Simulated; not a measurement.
# Band gap of Ga3As2P (zincblende [001] superlattice) from density functionals to GW, part 2 of 2

What gap does each level of theory give for Ga3As2P (zincblende [001] superlattice), and in what time?

Density functionals, hybrids and G0W0, plane waves, PAW. Known limits of the many-body steps: finite bands, screening cutoff and k mesh; no spin-orbit coupling in G0W0; d shells not analysed; large ε∞ on the G0W0 mesh.

So far. Step 3 (PBEsol+SOC on the 6×6×2 mesh): Over mesh and listed points the gap is 0.731 eV, direct, at k = Γ. PBEsol+SOC against PBEsol: 0.731 − 0.823 = −0.092 eV, with the same mesh, set of files (read in its fully relativistic form for the spin-orbit run) and cutoff, and both edges at the same k points.

## 5. G0W0@PBEsol, 4×4×2 mesh, 1089 empty bands, screening to 150 eV, PAW set soft_1 files

G0W0 replaces the xc potential by a self-energy built once from the orbitals of the start. Levels are corrected in the window of bands that the input names, at points of the mesh.

This step: G0W0 on PBEsol, plane waves, PAW; PAW set soft_1.

input.yaml reads:

```yaml
crystal:
  lattice:
    - [3.9526667531, 0.0, 0.0]
    - [0.0, 3.9526667531, 0.0]
    - [0.0, 0.0, 16.7187632196]
  atoms:
    - { symbol: Ga, position: [0.0, 0.0, 0.0395351084] }
    - { symbol: As, position: [0.5, 0.0, 0.1249220021] }
    - { symbol: Ga, position: [0.5, 0.5, 0.2101910291] }
    - { symbol: As, position: [0.0, 0.5, 0.2956087313] }
    - { symbol: Ga, position: [0.0, 0.0, 0.381024283] }
    - { symbol: As, position: [0.5, 0.0, 0.4664398346] }
    - { symbol: Ga, position: [0.5, 0.5, 0.5518575369] }
    - { symbol: As, position: [0.0, 0.5, 0.6371265638] }
    - { symbol: Ga, position: [0.0, 0.0, 0.7225134575] }
    - { symbol: P, position: [0.5, 0.0, 0.8017342396] }
    - { symbol: Ga, position: [0.5, 0.5, 0.881024283] }
    - { symbol: P, position: [0.0, 0.5, 0.9603143264] }
kpoints:
  mp_grid: { grid: [4, 4, 2] }
hamiltonian:
  xc: pbesol
  pseudopotentials: { kind: paw, paw: { folder: soft_1 }, xc_functional: pbe }
scf:
  occupations: { method: fixed }
gw:
  n_empty_bands: 1089
  ecut_chi: 150.0
  qp_bands: [v4, c4]
  qp_kpoints: band_edges
  screening: { model: contour_deformation }
```

Launch:

```sh
$ dft run input.yaml --threads 2 --pin off --max-ram 73728MiB --backend cuda --events-out ev --progress --plain --runs-dir out --devices 1 --max-vram 13GiB
```

Numbers of over 12 decimals in the logs are rounded to 6 here.

What it wrote:

```text
GPUs: using 1 of 1 available (devices: 1).
[...]
GPU FFT provider: cuFFT
GPU libraries: cuBLAS 13.8.2, cuFFT 12.4.0, cuSOLVER 12.3.4
Crystal: 12 atoms, lattice volume = 261.207 Å³
Basis set: ecut = 420 eV, 5143 PW (Γ)
Bands: 89, of which v1, the nominal top of the filled ones, is band 74 counted from 1 (73 counted from 0)
Symmetry: 8 space group operations
[...]
k-points: 12 of 32
[...]
0    78      9.1653    -7.3350    -3.9162   -11.3280  0.7787     9.2423     9.2422  root
[...]
11    75      9.4406    -7.2218    -3.8570   -11.1143  0.7795     9.4761     9.4761  root
    11    76      9.4406    -7.2218    -3.8570   -11.1143  0.7795     9.4761     9.4761  root
    11    77      9.5921    -7.1434    -3.8767   -11.0432  0.7794     9.6150     9.6150  root
    11    78      9.5921    -7.1434    -3.8767   -11.0432  0.7794     9.6150     9.6150  root
[key lines of the parts left out:]
SCF converged after 10 iterations
Free energy (F): -43195.193753 eV
Fermi energy:    7.614773 eV
```

It took 1.8 min on 1 × NVIDIA H100 80GB HBM3 (shared by 6 runs) with 2 threads of AMD EPYC 7R13 (Zen 3), shared host; peak memory 4.7 GiB.

Numbers from this step:

| Property | Result |
| --- | --- |
| bands summed | 1163 |
| RPA ε∞ on this mesh (eigenvalues) | 19.46, 25.14, 25.14 |
| plane waves in the screening matrix | 1053 |
| G0W0 gap over the corrected points | 1.647 eV |
| k of the valence top | 0, 0, 0 |
| k of the conduction bottom | 0, 0, 0 |
| starting gap on the mesh | 0.8161 eV |
| Z at the valence top | 0.7629 |
| Z at the conduction bottom | 0.7753 |
| least direct G0W0 gap over the corrected points | 1.647 eV |

Over 8 of 12 irreducible mesh points the G0W0 gap is 1.647 eV, direct, at k = Γ. The PBEsol gap of this run on the mesh is 0.816 eV. The two states that bound the G0W0 gap lie that far apart at the start, so the correction of the gap is 1.647 − 0.816 = +0.831 eV.

## 6. All levels together

Each gap is the least one over the points named; times are wall times on shared hosts, not benchmarks. A G0W0 time includes the run's own self-consistent start. Runs with listed points see these and the mesh alone, so an edge that moves elsewhere is missed. Rows marked * are further runs, not shown as steps, whose inputs differ from the G0W0 step on the same start in the columns given; solver thresholds can differ too.

```tsv
level	mesh	files, cutoff	bands summed, screening	points	gap (eV)	valence top	conduction bottom	least direct gap (eV)	time
PBEsol	6×6×2	soft_1 PAW, 420 eV	-	mesh and path	0.823	Γ	Γ	0.823	11 s
PBEsol+SOC	6×6×2	soft_1 PAW, 420 eV	-	mesh and listed points	0.731	Γ	Γ	0.731	12 s
HSE06	4×4×2	soft_1 PAW, 420 eV	-	mesh and listed points	1.819	Γ	Γ	1.819	65 s
G0W0@PBEsol*	4×4×2	soft_1 PAW, 420 eV	349, 60 eV	8 of 12 irreducible mesh points	1.611	Γ	Γ	1.611	18 s
G0W0@PBEsol	4×4×2	soft_1 PAW, 420 eV	1163, 150 eV	8 of 12 irreducible mesh points	1.647	Γ	Γ	1.647	1.8 min
```

## 7. What came out

| Quantity | Value |
| --- | --- |
| PBEsol, over mesh and path | 0.823 eV |
| PBEsol+SOC, over mesh and listed points | 0.731 eV |
| HSE06, over mesh and listed points | 1.819 eV |
| G0W0@PBEsol (1163 bands, 4×4×2), over 8 of 12 irreducible mesh points | 1.647 eV |
| known limits | finite bands, screening cutoff and k mesh; no spin-orbit coupling in G0W0; d shells not analysed; large ε∞ on the G0W0 mesh |

What this shows: The rows run from 0.731 eV (PBEsol+SOC) to 1.819 eV (HSE06). They differ in mesh, bands and screening cutoff of G0W0 and the points over which the gap was sought as well as in level, so only pairs that share these are like for like. PBEsol+SOC against PBEsol: 0.731 − 0.823 = −0.092 eV, with the same mesh, set of files (read in its fully relativistic form for the spin-orbit run) and cutoff, and both edges at the same k points. The spin-orbit run sees mesh and listed points alone, so its gap is an upper bound: the coupling can move an edge off these points, the more so as this crystal has no centre of inversion, and the change over the zone, its sign included where it is small, is not known. G0W0@PBEsol (1163 bands, 4×4×2) moves the gap of its own start on the mesh by 1.647 − 0.816 = +0.831 eV, between the same two levels. Both edges that PBEsol shows over mesh and path lie at k points where levels were corrected. Levels at other points were not corrected, so a lower G0W0 gap elsewhere in the zone is not ruled out. What spin-orbit coupling does to the G0W0 levels was not computed, so no sum with the G0W0 gap is formed. For G0W0@PBEsol: from 349 bands and 60 eV to 1163 bands and 150 eV the gap moves by 1.647 − 1.611 = +0.036 eV; bands and screening cutoff rise together, so their parts are not told apart. The states that bound the gap change along the series, so no limit is drawn and it is not known. The G0W0 runs are scalar-relativistic. One-shot GW is known to converge slowly in bands for compounds with shallow d shells. The cell holds Ga; the filling of the d shell and its place against the gap were not analysed here. The largest eigenvalue of the RPA ε∞ is large: 25 in G0W0@PBEsol (4×4×2, 1163 bands) and 25 in G0W0@PBEsol (4×4×2, 349 bands). A coarse mesh can overstate it where a direct gap is narrow; the runs shown don't test that. No pair of G0W0 runs that differ in the mesh alone is shown (4×4×2 is a supercell whose nearest images lie 16 Å apart), so the error from the mesh is not known here. G0W0 is shown with one set of atomic data (soft_1 PAW), so the error from the files is not known here.

[Paths, hosts, dates, memory and timing lines, banners, echoed tables and standing remarks are left out of the program output.]

[Logs are printed without paths, hosts, clocks, repeated set-up lines and the standing remarks that a program may print on its own settings, such as how far it seeks lower states.]

[Runs of the session that timed out or met a known fault of the program may be left out.]

[Cells called generated may have been cut or substituted from an entry of the Crystallography Open Database or the Materials Project.]

[Hosts, paths, dates, database ids (printed as entryN), source tags and the programs' standing remarks are cut or masked in the printed files.]

[Where an RPA ε∞ is given, it is that of the G0W0 mesh and is not shown converged in it. Names of k-points follow the symmetry that the program found, which can be lower than the space group named. Band edges on a path are those of the sampled points; other points can move an edge, and change direct to indirect where valleys lie close.]

[Hybrid gaps are those of their k-mesh and are not shown converged in it.]
